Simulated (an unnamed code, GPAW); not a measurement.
# Mg/Hf(0001): converging a work function, part 2 of 3

Aim: the settings at which the work function of Mg/Hf(0001) stops moving.

GPAW 26.7.0 and the unnamed code; unnamed-code plane waves; slab in vacuum with a dipole correction, relaxation (the session's first sound run).

So far, upper work function (eV): step 2 (relaxation) 4.10.

## (3) The slab's potential

The work function is the vacuum plateau of the electrostatic potential less the Fermi level; a dipole layer lets the two faces have plateaus of their own.

This step: GPAW, PAW setups; slab in vacuum (GPAW 26.7.0).

File run.py:

```python
import json
import numpy as np
from ase import Atoms
from gpaw import GPAW, PW

slab = Atoms(
    ['Hf', 'Hf', 'Hf', 'Hf', 'Mg'],
    positions=[
        [3.20000, 1.84752, 9.00000],
        [-0.00000, 0.00000, 11.53120],
        [3.20000, 1.84720, 14.15064],
        [-0.00000, 0.00019, 16.59711],
        [1.60000, 0.92464, 19.25931]],
    cell=[[3.2, 0.0, 0.0], [1.6, 2.77128, 0.0], [0.0, 0.0, 28.50034]],
    pbc=[True, True, False])

slab.calc = GPAW(mode=PW(400), xc='PBE', kpts={'size': (11, 11, 1), 'gamma': True},
                 occupations={'name': 'fermi-dirac', 'width': 0.1}, nbands='140%',
                 convergence={'density': 1e-05}, maxiter=200,
                 poissonsolver={'dipolelayer': 'xy'},
                 symmetry={'tolerance': 1e-3}, txt='slab.txt')
result = {}
energy = slab.get_potential_energy()
fermi = slab.calc.get_fermi_level()
v = slab.calc.get_electrostatic_potential().mean((0, 1)) - fermi
n = slab.calc.get_pseudo_density().mean((0, 1))
L = slab.cell[2, 2]
z = np.arange(len(v)) * L / len(v)
low, high = slab.positions[:, 2].min(), slab.positions[:, 2].max()
below, above = np.interp([low - 6.8, high + 6.8], z, v)
slopes = [np.interp(x, z, np.gradient(v, z)) for x in (low - 6.8, high + 6.8)]
eps = np.array([[slab.calc.get_eigenvalues(k, s) for k in range(len(slab.calc.get_ibz_k_points()))]
                for s in range(slab.calc.get_number_of_spins())]) - fermi
top, bottom = eps[eps < 0].max(), eps[eps > 0].min()
dipole = slab.get_dipole_moment()[2]
print(f'energy {energy:.4f} eV, Fermi level {fermi:.4f} eV, dipole {dipole:.5f} e A')
print(f'potential 6.8 A off the faces, from the Fermi level: lower {below:.4f} eV, upper {above:.4f} eV')
print(f'slope of the potential there: lower {slopes[0]:.5f}, upper {slopes[1]:.5f} eV/A')
print(f'nearest levels on the mesh: {top:.4f} and {bottom:.4f} eV')
print('magnetic moment', round(slab.get_magnetic_moment(), 3))
result.update(energy=energy, fermi=fermi, dipole=dipole, below=below, above=above, slopes=slopes, edges=[top, bottom],
              z=z.tolist(), v=v.tolist(), n=n.tolist(), positions=slab.positions.tolist(),
              forces=slab.get_forces(apply_constraint=False).tolist(), moments=slab.get_magnetic_moments().tolist())
json.dump(result, open('result.json', 'w'))
```

Run with:

```sh
> OMP_NUM_THREADS=1 OPENBLAS_NUM_THREADS=2 python run.py
```

The program printed:

```text
energy -30.0685 eV, Fermi level 1.5557 eV, dipole 0.01280 e A
potential 6.8 A off the faces, from the Fermi level: lower 4.3758 eV, upper 4.1060 eV
slope of the potential there: lower -0.00000, upper 0.00000 eV/A
nearest levels on the mesh: -0.0087 and 0.0156 eV
magnetic moment 0.0
```

This step gave:

* dipole along the normal: 0.01280 e·Å
* levels nearest the Fermi level on the mesh: -0.008683, 0.01560 eV from the Fermi level
* upper work function: 4.106 eV
* lower work function: 4.376 eV

The electrostatic potential energy of an electron (without an applied field's), less the Fermi level, planar mean oscillates, so the rows of the table below give means over windows of 2.64 Å about each position, cut where the curve ends. Its maxima inside the range that stand out by 2 % of the span (Å: eV): 10.2: -0.416, 12.9: -0.160, 15.4: -1.04, 18.1: 0.926. Its minima: 9.0: -22.8, 11.5: -22.6, 14.1: -22.6, 16.6: -22.5, 19.3: -9.79.

Table of electrostatic potential energy of an electron (without an applied field's), less the Fermi level, planar mean by z; means over each step:

```
z (Å)  electrostatic potential energy of an electron (without an applied field's), less the Fermi level, planar mean (eV)
 1.32                                                                                                                4.37
 3.96                                                                                                                4.37
 6.60                                                                                                                3.40
 9.24                                                                                                               -9.62
11.88                                                                                                               -9.40
14.52                                                                                                               -9.71
17.16                                                                                                               -8.83
19.80                                                                                                               -2.73
22.44                                                                                                                3.98
25.08                                                                                                                4.11
27.72                                                                                                                4.11
```

The pseudo valence density, planar mean oscillates, so the rows of the table below give means over windows of 2.53 Å about each position, cut where the curve ends. Its maxima inside the range that stand out by 2 % of the span (Å: e/Å³): 9.1: 1.15, 11.6: 1.15, 14.1: 1.18, 16.7: 1.15, 19.2: 1.53. Its minima: 10.3: 0.195, 12.9: 0.175, 15.4: 0.206, 18.4: 0.112.

Pseudo valence density, planar mean against z; means over each step:

```
z (Å)  pseudo valence density, planar mean (e/Å³)
 3.79                                      5.3e-5
 6.33                                      0.0124
 8.86                                       0.511
11.39                                       0.533
13.92                                       0.532
16.45                                       0.533
18.98                                       0.449
21.51                                      0.0151
24.04                                      9.6e-5
```

Force by atom:

```
atom  x (eV/Å)  y (eV/Å)  z (eV/Å)   size
 Hf1     0.000     0.000     0.645  0.645
 Hf2     0.000     0.000    -0.657  0.657
 Hf3     0.000     0.000    -0.003  0.003
 Hf4     0.000     0.000     0.014  0.014
 Mg5     0.000     0.000     0.000  0.000
```

The potential is flat to 1.3e-6 eV/Å where it is read, so the vacuum is wide enough. The geometry is the other program's minimum; here the largest force on a free atom is 0.014 eV/Å.

## (4) Cutoff 200

The cutoff limits how sharply the smooth valence waves can vary, which tells mostly near the atoms.

Edit run.py of step 3 so:

```diff
@@ -16,3 +16,3 @@
 
-slab.calc = GPAW(mode=PW(400), xc='PBE', kpts={'size': (11, 11, 1), 'gamma': True},
+slab.calc = GPAW(mode=PW(200), xc='PBE', kpts={'size': (11, 11, 1), 'gamma': True},
                  occupations={'name': 'fermi-dirac', 'width': 0.1}, nbands='140%',
```

The program printed:

```text
energy -27.6638 eV, Fermi level 1.5675 eV, dipole 0.01336 e A
potential 6.8 A off the faces, from the Fermi level: lower 4.3762 eV, upper 4.1090 eV
slope of the potential there: lower 0.00050, upper 0.00057 eV/A
nearest levels on the mesh: -0.0089 and 0.0137 eV
magnetic moment 0.0
```

The run finished. A setting was moved off its sound value on purpose, so it serves as a test and not as the result.

The fault put into the input: a cutoff under that of the base run: the energy of the cell lies 2.4 eV from the base value (ecut = 200).

The two runs compared:

```
                     quantity  this run  sound run  difference
dipole along the normal (e·Å)  0.013363   0.012800      5.6e-4
     upper work function (eV)    4.1090     4.1060     0.00302
     lower work function (eV)    4.3762     4.3758      4.5e-4
```

## (5) Cutoff 300

The cutoff limits how sharply the smooth valence waves can vary, which tells mostly near the atoms.

Edit run.py of step 4 so:

```diff
@@ -16,3 +16,3 @@
 
-slab.calc = GPAW(mode=PW(200), xc='PBE', kpts={'size': (11, 11, 1), 'gamma': True},
+slab.calc = GPAW(mode=PW(300), xc='PBE', kpts={'size': (11, 11, 1), 'gamma': True},
                  occupations={'name': 'fermi-dirac', 'width': 0.1}, nbands='140%',
```

The program printed:

```text
energy -29.6636 eV, Fermi level 1.5579 eV, dipole 0.01303 e A
potential 6.8 A off the faces, from the Fermi level: lower 4.3776 eV, upper 4.1060 eV
slope of the potential there: lower 0.00014, upper 0.00023 eV/A
nearest levels on the mesh: -0.0089 and 0.0158 eV
magnetic moment 0.0
```

The run finished. A setting was moved off its sound value on purpose, so it serves as a test and not as the result.

The fault put into the input: a cutoff under that of the base run: the energy of the cell lies 0.40 eV from the base value (ecut = 300).

Side by side:

```
                     quantity  this run  sound run  difference
dipole along the normal (e·Å)  0.013033   0.012800      2.3e-4
     upper work function (eV)    4.1060     4.1060     -1.2e-6
     lower work function (eV)    4.3776     4.3758     0.00179
```

## (6) Cutoff 700: ecut = 700

The cutoff limits how sharply the smooth valence waves can vary, which tells mostly near the atoms.

Edit run.py of step 5 so:

```diff
@@ -16,3 +16,3 @@
 
-slab.calc = GPAW(mode=PW(300), xc='PBE', kpts={'size': (11, 11, 1), 'gamma': True},
+slab.calc = GPAW(mode=PW(700), xc='PBE', kpts={'size': (11, 11, 1), 'gamma': True},
                  occupations={'name': 'fermi-dirac', 'width': 0.1}, nbands='140%',
```

The program printed:

```text
energy -30.1329 eV, Fermi level 1.5552 eV, dipole 0.01276 e A
potential 6.8 A off the faces, from the Fermi level: lower 4.3758 eV, upper 4.1066 eV
slope of the potential there: lower 0.00001, upper -0.00003 eV/A
nearest levels on the mesh: -0.0087 and 0.0156 eV
magnetic moment 0.0
```

This step gave:

- dipole along the normal: 0.01276 e·Å
- levels nearest the Fermi level on the mesh: -0.008655, 0.01556 eV from the Fermi level
- upper work function: 4.107 eV

The electrostatic potential energy of an electron (without an applied field's), less the Fermi level, planar mean oscillates, so the rows of the table below give means over windows of 2.61 Å about each position, cut where the curve ends. Its maxima inside the range that stand out by 2 % of the span (Å: eV): 10.3: -0.402, 12.9: -0.149, 15.4: -1.02, 18.1: 0.924. Its minima: 9.0: -22.8, 11.6: -22.6, 14.2: -22.5, 16.6: -22.6, 19.3: -9.84.

Table of electrostatic potential energy of an electron (without an applied field's), less the Fermi level, planar mean by z; means over each step:

```
z (Å)  electrostatic potential energy of an electron (without an applied field's), less the Fermi level, planar mean (eV)
 1.30                                                                                                                4.37
 3.92                                                                                                                4.37
 6.53                                                                                                                3.55
 9.14                                                                                                               -9.69
11.75                                                                                                               -9.48
14.36                                                                                                               -9.65
16.97                                                                                                               -9.18
19.58                                                                                                               -3.07
22.19                                                                                                                3.90
24.80                                                                                                                4.11
27.41                                                                                                                4.11
```

The pseudo valence density, planar mean oscillates, so the rows of the table below give means over windows of 2.61 Å about each position, cut where the curve ends. Its maxima inside the range that stand out by 2 % of the span (Å: e/Å³): 9.0: 1.17, 11.6: 1.17, 14.2: 1.18, 16.6: 1.18, 19.2: 1.54. Its minima: 10.3: 0.193, 12.9: 0.174, 15.3: 0.208, 18.2: 0.112.

Pseudo valence density, planar mean against z; means over each step:

```
z (Å)  pseudo valence density, planar mean (e/Å³)
 3.92                                      7.3e-5
 6.53                                      0.0191
 9.14                                       0.512
11.75                                       0.520
14.36                                       0.529
16.97                                       0.503
19.58                                       0.418
22.19                                     0.00482
24.80                                      1.9e-5
```

Force by atom:

```
atom  x (eV/Å)  y (eV/Å)  z (eV/Å)   size
 Hf1     0.000     0.000     0.645  0.645
 Hf2     0.000     0.000    -0.657  0.657
 Hf3     0.000     0.000    -0.003  0.003
 Hf4     0.000     0.000     0.014  0.014
 Mg5     0.000     0.000     0.000  0.000
```

The upper face's work function is 4.107 eV, against 4.106 eV in the first plane-wave PBE run at this geometry.

## (7) K mesh 4×4

The mesh in the plane samples the bands: a metal's Fermi level needs it dense, and band edges must lie on it.

Edit run.py of step 6 so:

```diff
@@ -16,3 +16,3 @@
 
-slab.calc = GPAW(mode=PW(700), xc='PBE', kpts={'size': (11, 11, 1), 'gamma': True},
+slab.calc = GPAW(mode=PW(400), xc='PBE', kpts={'size': (4, 4, 1), 'gamma': True},
                  occupations={'name': 'fermi-dirac', 'width': 0.1}, nbands='140%',
```

The program printed:

```text
energy -30.0509 eV, Fermi level 1.5825 eV, dipole 0.01452 e A
potential 6.8 A off the faces, from the Fermi level: lower 4.3196 eV, upper 4.0149 eV
slope of the potential there: lower 0.00000, upper 0.00000 eV/A
nearest levels on the mesh: -0.0341 and 0.0799 eV
magnetic moment 0.0
```

The run finished with changed settings (kpts = [4, 4]); it serves as a test.

Side by side:

```
                     quantity  this run  sound run  difference
dipole along the normal (e·Å)  0.014516   0.012800     0.00172
     upper work function (eV)    4.0149     4.1060     -0.0912
     lower work function (eV)    4.3196     4.3758     -0.0562
```

The two runs differ clearly in the upper work function: 4.01 eV against 4.11 eV.

## (8) K mesh 7×7

The mesh in the plane samples the bands: a metal's Fermi level needs it dense, and band edges must lie on it.

Edit run.py of step 7 so:

```diff
@@ -16,3 +16,3 @@
 
-slab.calc = GPAW(mode=PW(400), xc='PBE', kpts={'size': (4, 4, 1), 'gamma': True},
+slab.calc = GPAW(mode=PW(400), xc='PBE', kpts={'size': (7, 7, 1), 'gamma': True},
                  occupations={'name': 'fermi-dirac', 'width': 0.1}, nbands='140%',
```

The program printed:

```text
energy -30.0414 eV, Fermi level 1.5409 eV, dipole 0.01363 e A
potential 6.8 A off the faces, from the Fermi level: lower 4.3953 eV, upper 4.1085 eV
slope of the potential there: lower 0.00000, upper 0.00000 eV/A
nearest levels on the mesh: -0.0353 and 0.0126 eV
magnetic moment 0.0
```

The run finished with changed settings (kpts = [7, 7]); it serves as a test.

Side by side:

```
                     quantity  this run  sound run  difference
dipole along the normal (e·Å)  0.013635   0.012800      8.3e-4
     upper work function (eV)    4.1085     4.1060     0.00250
     lower work function (eV)    4.3953     4.3758      0.0195
```

## (9) K mesh 16×16: kpts = [16, 16]

The mesh in the plane samples the bands: a metal's Fermi level needs it dense, and band edges must lie on it.

Edit run.py of step 8 so:

```diff
@@ -16,3 +16,3 @@
 
-slab.calc = GPAW(mode=PW(400), xc='PBE', kpts={'size': (7, 7, 1), 'gamma': True},
+slab.calc = GPAW(mode=PW(400), xc='PBE', kpts={'size': (16, 16, 1), 'gamma': True},
                  occupations={'name': 'fermi-dirac', 'width': 0.1}, nbands='140%',
```

The program printed:

```text
energy -30.0701 eV, Fermi level 1.5561 eV, dipole 0.01300 e A
potential 6.8 A off the faces, from the Fermi level: lower 4.3783 eV, upper 4.1045 eV
slope of the potential there: lower 0.00000, upper 0.00000 eV/A
nearest levels on the mesh: -0.0251 and 0.0044 eV
magnetic moment 0.0
```

This step gave:

- dipole along the normal: 0.01300 e·Å
- levels nearest the Fermi level on the mesh: -0.02512, 0.004412 eV from the Fermi level
- upper work function: 4.104 eV
- lower work function: 4.378 eV

The electrostatic potential energy of an electron (without an applied field's), less the Fermi level, planar mean oscillates, so the rows of the table below give means over windows of 2.64 Å about each position, cut where the curve ends. Its maxima inside the range that stand out by 2 % of the span (Å: eV): 10.2: -0.420, 12.9: -0.158, 15.4: -1.04, 18.1: 0.922. Its minima: 9.0: -22.8, 11.5: -22.6, 14.1: -22.6, 16.6: -22.5, 19.3: -9.79.

The electrostatic potential energy of an electron (without an applied field's), less the Fermi level, planar mean by z; means over each step:

```
z (Å)  electrostatic potential energy of an electron (without an applied field's), less the Fermi level, planar mean (eV)
 1.32                                                                                                                4.37
 3.96                                                                                                                4.38
 6.60                                                                                                                3.40
 9.24                                                                                                               -9.63
11.88                                                                                                               -9.40
14.52                                                                                                               -9.71
17.16                                                                                                               -8.84
19.80                                                                                                               -2.74
22.44                                                                                                                3.98
25.08                                                                                                                4.10
27.72                                                                                                                4.11
```

The upper face's work function is 4.104 eV, against 4.106 eV in the first plane-wave PBE run at this geometry.

(Continued in part 3 of 3.)

[Logs are printed without paths, hosts, clocks, repeated set-up lines and the standing remarks that a program may print on its own settings, such as how far it seeks lower states.]

[Hosts, paths, dates, database ids (printed as entryN), source tags and the programs' standing remarks are cut or masked in the printed files.]
